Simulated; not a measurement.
**TiTeS monolayer, Janus: modes against uniaxial strain along the armchair direction, normal to a, with the width clamped**

Aim: how do the optical modes of TiTeS monolayer, Janus shift and split under this strain?

Calculated with an electronic-structure code; DFT PBEsol, scalar-relativistic, plane waves, PAW; PAW set soft_1.

## Step 1: The starting structure

The cell holds 3 atoms: 1 Ti, 1 S and 1 Te. Its edges and angles: a = 3.500 Å, b = 3.500 Å, c = 30.000 Å, α = 90.0°, β = 90.0°, γ = 120.0°. Vacuum lies along c. The height across the vacuum is the one that the program set for its solve, not the one typed.

## Step 2: A rough relaxation first

The start is far from rest, so a relaxation with loose tolerances brings it close first. The program lengthens the typed cell of 20.0 Å along the normal to 30.0 Å, as its cut-off of the electrostatics needs, and moves no atom.

File input.yaml:

```yaml
crystal:
  lattice:
    - [3.5, 0.0, 0.0]
    - [-1.75, 3.03109, 0.0]
    - [0.0, 0.0, 20.0]
  atoms:
    - { symbol: Ti, position: [0.0, 0.0, 0.5] }
    - { symbol: S, position: [0.333333, 0.666667, 0.575] }
    - { symbol: Te, position: [0.666667, 0.333333, 0.42] }
  periodic: [true, true, false]
kpoints:
  mp_grid: { grid: [6, 6, 1] }
hamiltonian:
  xc: pbesol
  pseudopotentials: { kind: paw, paw: { folder: soft_1 }, xc_functional: pbe }
scf:
  occupations: { method: gaussian, width: 0.1 }
output:
  forces: true
  stress: true
  eigenvalues: true
relax:
  adjacent_minimum: "off"
  f_tol: 0.05
  max_steps: 80
  cell: { stress_2d_tol: 0.02 }
```

Command:

```bash
$ dft run input.yaml --threads 4 --pin off --max-ram 16384MiB --backend cpu --events-out ev --progress --plain --runs-dir out
```

Numbers of over 12 decimals in the logs are rounded to 6 here.

The program printed:

```text
[...]
F+E_penalty+E_count = -10263.48836799 eV   max|allowed force component| = 7.083e-5 eV/Å   (the final SCF, on the basis selected at the relaxed cell)
  cell:  # Å, volume = 324.4559 Å³
    - [3.533881, 0.0, 0]
    - [-1.766940, 3.060431, 0]
    - [0, 0, 30.0]
  atoms:
    - { symbol: Ti, position: [6.885875289440056e-18, 0, 0.339600] }
    - { symbol: S, position: [0.333333, 0.666667, 0.380260] }
    - { symbol: Te, position: [0.666667, 0.333333, 0.276807] }
[key lines of the parts left out:]
SCF converged after 8 iterations
Free energy (F): -10263.488368 eV
Fermi energy:    -4.937167 eV
P = ½ c Tr σ = -0.0023 N/m
```

The job ended after 17 s (4 threads of Arm Neoverse V1, shared host; peak memory 0.59 GiB; 63 s of CPU time).

The steps of the relaxation:

```
step  energy less that of the first step (eV)  largest force component (eV/Å)  volume (Å³)
   1                                   0.0000                          4.3289       318.26
   2                                  -0.5873                          0.6370       321.37
   3                                  -0.6199                          0.2255       326.11
   4                                  -0.6232                          0.0162       324.97
   5                                  -0.6233                          0.0037       324.60
   6                                  -0.6233                          0.0000       324.46
  7*                                  -0.6236                          0.0001       324.46
```

Relaxation steps marked * repeat the geometry before them on a plane-wave basis chosen anew for their cell, so energy and pressure can jump there.

Forces are held to the 6 operations that the run works with; a distortion that breaks them can't arise in this run.

```
cell as run  before  after  change
      a (Å)   3.500  3.534  +1.0 %
      b (Å)   3.500  3.534  +1.0 %
```

The atoms that moved most (Å, along periodic axes as changes of fractional coordinates times the final cell, across vacuum about the mean position):

```
atom     dx     dy      dz  length
 Ti1  0.000  0.000   0.188   0.188
 Te3  0.000  0.000  -0.096   0.096
  S2  0.000  0.000  -0.092   0.092
```

The relaxed structure:

```cif
data_structure
_symmetry_space_group_name_H-M 'P 1'
_symmetry_Int_Tables_number 1
_cell_length_a 3.5339
_cell_length_b 3.5339
_cell_length_c 30.0000
_cell_angle_alpha 90.000
_cell_angle_beta 90.000
_cell_angle_gamma 120.000
_cell_volume 324.46
loop_
_atom_site_label
_atom_site_type_symbol
_atom_site_fract_x
_atom_site_fract_y
_atom_site_fract_z
_atom_site_occupancy
Ti1 Ti 0.00000 0.00000 0.33960 1
S2 S 0.33333 0.66667 0.38026 1
Te3 Te 0.66667 0.33333 0.27681 1
```

Numbers from this step:

| Item | Value |
| --- | --- |
| gap on the k-mesh | 0 eV |
| area per atom | 3.605 Å² |

The relaxation ends with a largest force component of 7.1e-5 eV/Å.

## Step 3: Relaxation

The cell and atoms are relaxed, since residual forces and stress would shift the frequencies.

input.yaml, the sections that differ from step 2:

```yaml
crystal:
  lattice:
    - [3.5338809099, 0.0, 0.0]
    - [-1.766940455, 3.060430642, 0.0]
    - [0.0, 0.0, 30.0]
  atoms:
    - { symbol: Ti, position: [0.0, 0.0, 0.3395998532] }
    - { symbol: S, position: [0.3333333333, 0.6666666667, 0.38025988] }
    - { symbol: Te, position: [0.6666666667, 0.3333333333, 0.2768069335] }
  periodic: [true, true, false]
kpoints:
  mp_grid: { grid: [15, 15, 1] }
relax:
  adjacent_minimum: "off"
  f_tol: 0.005
  max_steps: 80
  cell: { stress_2d_tol: 0.02 }
# hamiltonian, scf, output: as in step 2
```

The program printed:

```text
[...]
Crystal: 3 atoms, lattice volume = 324.456 Å³
Basis set: ecut = 420 eV, 6299 PW (Γ), exchange–correlation on 48×48×432 points (8 copies of the dense FFT grid, shifted against one another)
Bands: 21, of which v1, the nominal top of the filled ones, is band 17 counted from 1 (16 counted from 0)
Symmetry: 6 space group operations
[...]
k-points: 27 of 225 (time reversal used)
[...]
--- Relaxed structure (4 steps of the walk, 4 accepted, 1 SCFs on fresh bases) ---
[...]
cell:  # Å, volume = 321.9045 Å³
    - [3.519959, 2.875381627424266e-11, 0]
    - [-1.759980, 3.048374, 0]
    - [0, 0, 30.0]
  atoms:
    - { symbol: Ti, position: [0, 0, 0.339575] }
    - { symbol: S, position: [0.333333, 0.666667, 0.380630] }
    - { symbol: Te, position: [0.666667, 0.333333, 0.276462] }
[key lines of the parts left out:]
SCF converged after 8 iterations
Free energy (F): -10263.500854 eV
Fermi energy:    -4.884548 eV
P = ½ c Tr σ = -0.0017 N/m
```

It took 34 s on 4 threads; peak memory 0.7 GiB; 2.2 min of CPU time.

The steps of the relaxation:

```
step  energy less that of the first step (eV)  largest force component (eV/Å)  volume (Å³)
   1                                   0.0000                          0.0414       324.46
   2                                  -0.0006                          0.0714       322.61
   3                                  -0.0009                          0.0163       322.35
   4                                  -0.0010                          0.0012       321.90
  5*                                  -0.0009                          0.0012       321.90
```

Relaxation steps marked * repeat the geometry before them on a plane-wave basis chosen anew for their cell, so energy and pressure can jump there.

Forces are held to the 6 operations that the run works with; a distortion that breaks them can't arise in this run.

```
cell as run  before  after  change
      a (Å)   3.534  3.520  -0.4 %
      b (Å)   3.534  3.520  -0.4 %
```

The atoms that moved most (Å, along periodic axes as changes of fractional coordinates times the final cell, across vacuum about the mean position):

```
atom     dx     dy      dz  length
  S2  0.000  0.000   0.011   0.011
 Te3  0.000  0.000  -0.010   0.010
```

Final coordinates:

```xyz
3
Lattice="3.5200 0.0000 0.0000 -1.7600 3.0484 0.0000 0.0000 0.0000 30.0000" Properties=species:S:1:pos:R:3
Ti    0.0000    0.0000   10.1872
S     0.0000    2.0322   11.4189
Te    1.7600    1.0161    8.2939
```

This step gave:

| Item | Value |
| --- | --- |
| area per atom | 3.577 Å² |

The relaxation ends with a largest force component of 0.0012 eV/Å.

## Step 4: Tight relaxation

Phonons need small forces and stress, so the relaxation is finished with tight tolerances on 15×15×1 k points.

File input.yaml:

```yaml
crystal:
  lattice:
    - [3.5199590756, 0.0, 0.0]
    - [-1.7599795378, 3.0483739797, 0.0]
    - [0.0, 0.0, 30.0]
  atoms:
    - { symbol: Ti, position: [0.0, 0.0, 0.3395746393] }
    - { symbol: S, position: [0.3333333333, 0.6666666667, 0.3806300945] }
    - { symbol: Te, position: [0.6666666667, 0.3333333333, 0.276461933] }
  periodic: [true, true, false]
kpoints:
  mp_grid: { grid: [15, 15, 1] }
hamiltonian:
  xc: pbesol
  pseudopotentials: { kind: paw, paw: { folder: soft_1 }, xc_functional: pbe }
scf:
  occupations: { method: methfessel_paxton, width: 0.2 }
output:
  forces: true
  stress: true
  eigenvalues: true
  write_density: true
  write_potential: true
  elf: true
  volumetric_format: npy
relax:
  adjacent_minimum: "off"
  f_tol: 0.001
  max_steps: 60
  cell: { stress_2d_tol: 0.002 }
```

The program printed:

```text
[...]
Crystal: 3 atoms, lattice volume = 321.905 Å³
Basis set: ecut = 420 eV, 6239 PW (Γ), exchange–correlation on 48×48×432 points (8 copies of the dense FFT grid, shifted against one another)
Bands: 21, of which v1, the nominal top of the filled ones, is band 17 counted from 1 (16 counted from 0)
Symmetry: 6 space group operations
[...]
k-points: 27 of 225 (time reversal used)
[...]
k-point 26: bands = [... 13 lower, -9.2433, -8.1638, -7.5480, -7.2390, -3.9858, -3.8662, -3.7990, -2.4618]
--- Relaxed structure (4 steps of the walk, 3 accepted, 1 SCFs on fresh bases) ---
[...]
cell:  # Å, volume = 322.0247 Å³
    - [3.520616, 0.0, 0]
    - [-1.760308, 3.048943, 0]
    - [0, 0, 30.0]
  atoms:
    - { symbol: Ti, position: [0, 0, 0.339560] }
    - { symbol: S, position: [0.333333, 0.666667, 0.380607] }
    - { symbol: Te, position: [0.666667, 0.333333, 0.276499] }
[key lines of the parts left out:]
SCF converged after 8 iterations
Free energy (F): -10263.496690 eV
Fermi energy:    -4.875622 eV
P = ½ c Tr σ = -0.0001 N/m
```

It took 33 s on 4 threads; peak memory 0.7 GiB; 2.2 min of CPU time.

Little changed from the start: no atom moved by 0.005 Å and no cell edge by 0.1 %.

This step gave:

```yaml
area_per_atom: 3.578 Å²
```

ELF in the ac plane at fractional y = 0.333, with atoms of Te within 0.2 Å of it. It is the smooth field of the valence electrons, not physical close to the nuclei.

Ten even steps from '_' (0.00) to '@' (0.80), each cell a mean:
```
____________________________
____________________________
____________________________
____________________________
____________________________
____________________________
____________________________
____________________________
____________________________
____________________________
____________________________
____________________________
____________________________
::------::..______________..
%%@@@@@@@@##==..______..--++
------------::::::....::::--
++--::::==++****++++++++****
##==::--**##**==::..::--++**
==..____::++%%@@@@@@@@@@%%##
____________..::::----::..__
____________________________
____________________________
____________________________
____________________________
```
Columns run along a (3.5 Å), rows up along c (30.0 Å). Atoms in or near the plane, at fractional coordinates: Te at (0.67, 0.28).

Valence density in the ac plane at fractional y = 0.333, with atoms of Te within 0.2 Å of it. It is the smooth field of the valence electrons, not physical close to the nuclei.

Ten steps, logarithmic in the rise over the least value, from '0' (0 e/Å³) to '9' (10 e/Å³), each cell a mean:
```
00000000000000
00000000000000
00000000000000
00000000000000
00000000000000
00000000000000
00000000000000
00000000000000
00000000000000
00000000000000
00000000000000
00000000000000
00000000000000
00000000000000
23332211000011
23332211111112
22222234566533
22112347999864
00000111222211
00000000000000
00000000000000
00000000000000
00000000000000
00000000000000
```
Columns run along a (3.5 Å), rows up along c (30.0 Å). Atoms in or near the plane, at fractional coordinates: Te at (0.67, 0.28).

Electrostatic potential energy in the ac plane at fractional y = 0.333, with atoms of Te within 0.2 Å of it. With pseudopotentials it is smooth inside the atoms' cores, unlike the true potential.

Ten even steps from '0' (-14 eV) to '9' (0 eV), each cell a mean:
```
99999999999999
99999999999999
99999999999999
99999999999999
99999999999999
99999999999999
99999999999999
99999999999999
99999999999999
99999999999999
99999999999999
99999999999999
99999999999999
99999999999999
65556789999988
42113567888775
55555432222223
47775200355100
89999887666678
99999999999999
99999999999999
99999999999999
99999999999999
99999999999999
```
Columns run along a (3.5 Å; values clipped at the 3rd and 97th percentile), rows up along c (30.0 Å). Atoms in or near the plane, at fractional coordinates: Te at (0.67, 0.28).

The largest force component left is 0.10 meV/Å, within the tolerances set.

## Step 5: Zone-centre response at rest

The force constants come from the linear response of the density to a displacement.

The modes at rest are the reference of the series.

input.yaml, the sections that differ from step 4:

```yaml
crystal:
  lattice:
    - [3.5206158462, 0.0, 0.0]
    - [-1.7603079231, 3.0489427598, 0.0]
    - [0.0, 0.0, 30.0]
  atoms:
    - { symbol: Ti, position: [0.0, 0.0, 0.3395603608] }
    - { symbol: S, position: [0.3333333333, 0.6666666667, 0.3806069914] }
    - { symbol: Te, position: [0.6666666667, 0.3333333333, 0.2764993147] }
  periodic: [true, true, false]
output:
  eigenvalues: true
phonons:
  method: dfpt
# kpoints, hamiltonian, scf: as in step 4
# relax: removed
```

The program printed:

```text
[...]
Crystal: 3 atoms, lattice volume = 322.025 Å³
Basis set: ecut = 420 eV, 6239 PW (Γ), exchange–correlation on 48×48×432 points (8 copies of the dense FFT grid, shifted against one another)
Bands: 21, of which v1, the nominal top of the filled ones, is band 17 counted from 1 (16 counted from 0)
Symmetry: 6 space group operations
k-points: 64 of 225 (irreducible under 2 space group operations, time reversal used)
[...]
SCF iter   1: F=—  HF=-10264.170167 eV  |F-HF|=—  |Δ(HF+E_count)|=         —  Δρ=1.92e-2  dr2=3.24e0  ethr=3.10e-3  ⟨swp⟩=15.1  Hψ=11600  notcnv=0
[...]
SCF iter  13: F=-10263.496690 eV  HF=-10263.496690 eV  |F-HF|=2.91e-11  |Δ(HF+E_count)|=  8.15e-10  S|Δr|=    0.00e0  Δρ=1.75e-8  dr2=2.77e-12  ethr=1.00e-12  ⟨swp⟩=14.7  Hψ=10658  notcnv=0
SCF 1 converged in 13 iterations: F = -10263.496690 eV  dr2 = 2.77e-12
[...]
DFPT response loops at Γ: preconditioner auto → none (partly filled bands, converged f_vac=0.762); β = 0.50; Broyden in place of MSR1
SCF converged after 13 iterations
[...]
Free energy (F): -10263.496690 eV
[...]
Internal energy: -10263.498750 eV  (E = F + TS)
E sigma→0 (E₀):  -10263.497205 eV
Entropy (-TS):   0.002060 eV (0.687 meV/atom)
Fermi energy:    -4.875621 eV
[...]
--- Band table (eV; the first three rows and the last of 64) ---
  k-point 0: bands = [... 13 lower, -7.9545, -7.1194, -4.6356, -4.6356, -3.8520, -3.7928, -3.7928, -1.2593]
  k-point 1: bands = [... 13 lower, -7.9453, -6.9788, -4.8879, -4.7777, -4.1898, -3.6792, -3.5212, -1.5917]
  k-point 2: bands = [... 13 lower, -7.9234, -6.7625, -5.6634, -5.0484, -4.3759, -3.5048, -3.4282, -2.1053]
  k-point 63: bands = [... 13 lower, -8.3374, -8.1728, -7.1397, -6.8179, -4.4740, -3.7369, -3.5058, -2.4662]
--- Phonons (Γ-DFPT): 6 representative perturbations + reference, on 64 of 225 k-points (Σ response iterations 31) ---
  k mesh reduced under 2 symmetry operations, with k and −k counted as one. Each operation leaves every solved perturbation unchanged. A smaller set is not used because it would not reduce the number of displacements times k-points to solve
  ASR residual: 5.863e-5 → 0.000e0 eV/Å²; symmetrization residual: 2.982e-5 eV/Å²
  ASR residual per site (eV/Å²): 5.25e-5 2.76e-5 5.86e-5
  Γ frequencies (cm⁻¹): 0.00 0.00 0.00 120.36 120.36 205.01 265.04 265.04 367.94
  non-analytic LO–TO correction: not included (Born effective charges unavailable; polar crystals: no LO–TO splitting at Γ)
```

Elapsed: 1.8 min, on 4 threads; peak memory 1.8 GiB.

Numbers from this step:

* sum-rule residual before enforcement: 5.86e-5 eV/Å²
* point group: 3m
* highest optical mode at the zone centre (no LO-TO term): 367.9 cm⁻¹
* lowest optical zone-centre mode: 120.4 cm⁻¹

Patterns of degenerate modes are one choice out of their space. Modes at Γ, with each element's share of the kinetic energy:

```
mode  frequency (cm⁻¹)  symmetry  Ti %  S %  Te %
   1               0.0  acoustic    23   15    61
   2               0.0  acoustic    23   15    61
   3               0.0  acoustic    23   15    61
   4             120.4         E    39   23    38
   5             120.4         E    39   23    38
   6             205.0        A1    18   46    36
   7             265.0         E    38   62     0
   8             265.0         E    38   62     0
   9             367.9        A1    59   38     3
```

Displacements in mode 4 (120.4 cm⁻¹), the largest set to 1:
```
Ti1 -0.14  1.00  0.00
S2  -0.13  0.93  0.00
Te3  0.08 -0.61  0.00
```

Displacements in mode 9 (367.9 cm⁻¹), the largest set to 1:
```
Ti1  0.00  0.00  1.00
S2   0.00  0.00 -0.98
Te3  0.00  0.00 -0.13
```

Before it was imposed, the acoustic sum rule was missed by 5.9e-5 eV/Å². Small misses are needed for a sound result but don't prove that mesh and cutoff are converged. The lowest optical mode is real, 120 cm⁻¹.

## Step 6: Relaxation of a member: uniaxial strain of +5 % along the armchair direction, normal to a, with the width clamped

The cell takes a uniaxial strain of +5 % along the armchair direction, normal to a, with the width clamped. The cell is held, and the atoms relax in it.

input.yaml, the sections that differ from step 5:

```yaml
crystal:
  lattice:
    - [3.5206158462, 0.0, 0.0]
    - [-1.7603079231, 3.2013898977, 0.0]
    - [0.0, 0.0, 30.0]
  atoms:
    - { symbol: Ti, position: [0.0010302519, 0.0020605039, 0.3398130253] }
    - { symbol: S, position: [0.3297756892, 0.6595513785, 0.3793019606] }
    - { symbol: Te, position: [0.6691940588, 0.3383881177, 0.277551681] }
  periodic: [true, true, false]
output:
  forces: true
  stress: true
  eigenvalues: true
relax:
  adjacent_minimum: "off"
  f_tol: 0.001
  max_steps: 60
# kpoints, hamiltonian, scf: as in step 5
# phonons: removed
```

The program printed:

```text
[...]
--- Relaxed structure (6 steps of the walk, 6 accepted, 0 SCFs on fresh bases) ---
  F+E_penalty+E_count = -10263.45092777 eV   max|allowed force component| = 6.232e-4 eV/Å
  cell:  # Å, volume = 338.1259 Å³
    - [3.5206158462, 0.0, 0.0]
    - [-1.7603079231, 3.2013898977, 0.0]
    - [0.0, 0.0, 30.0]
  atoms:
    - { symbol: Ti, position: [0.00117963, 0.00235926, 0.339879] }
    - { symbol: S, position: [0.329039, 0.658077, 0.378985] }
    - { symbol: Te, position: [0.669782, 0.339564, 0.277802] }
[key lines of the parts left out:]
SCF converged after 2 iterations
Free energy (F): -10263.450928 eV
Fermi energy:    -4.889677 eV
P = ½ c Tr σ = -1.6888 N/m
```

Elapsed: 73 s, on 4 threads; peak memory 0.89 GiB; 4.8 min of CPU time.

The steps of the relaxation:

```
step  energy less that of the first step (eV)  largest force component (eV/Å)
   1                                   0.0000                          0.0894
   2                                  -0.0003                          0.0890
   3                                  -0.0007                          0.0157
   4                                  -0.0008                          0.0077
   5                                  -0.0008                          0.0006
   6                                  -0.0008                          0.0006
```

Forces are held to the 2 operations that the run works with; a distortion that breaks them can't arise in this run.

The atoms that moved most (Å):

```
atom     dx      dy      dz  length
  S2  0.000  -0.005  -0.009   0.011
 Te3  0.000   0.004   0.008   0.008
```

Final coordinates:

```cif
data_structure
_symmetry_space_group_name_H-M 'P 1'
_symmetry_Int_Tables_number 1
_cell_length_a 3.5206
_cell_length_b 3.6534
_cell_length_c 30.0000
_cell_angle_alpha 90.000
_cell_angle_beta 90.000
_cell_angle_gamma 118.805
_cell_volume 338.13
loop_
_atom_site_label
_atom_site_type_symbol
_atom_site_fract_x
_atom_site_fract_y
_atom_site_fract_z
_atom_site_occupancy
Ti1 Ti 0.00118 0.00236 0.33988 1
S2 S 0.32904 0.65808 0.37899 1
Te3 Te 0.66978 0.33956 0.27780 1
```

Numbers from this step:

```
area per atom : 3.757 Å²
```

The largest force component left is 0.62 meV/Å.

[end of part 1 of 2]

[Logs are printed without paths, hosts, clocks, repeated set-up lines and the standing remarks that a program may print on its own settings, such as how far it seeks lower states.]

[Hosts, paths, dates, database ids (printed as entryN), source tags and the programs' standing remarks are cut or masked in the printed files.]
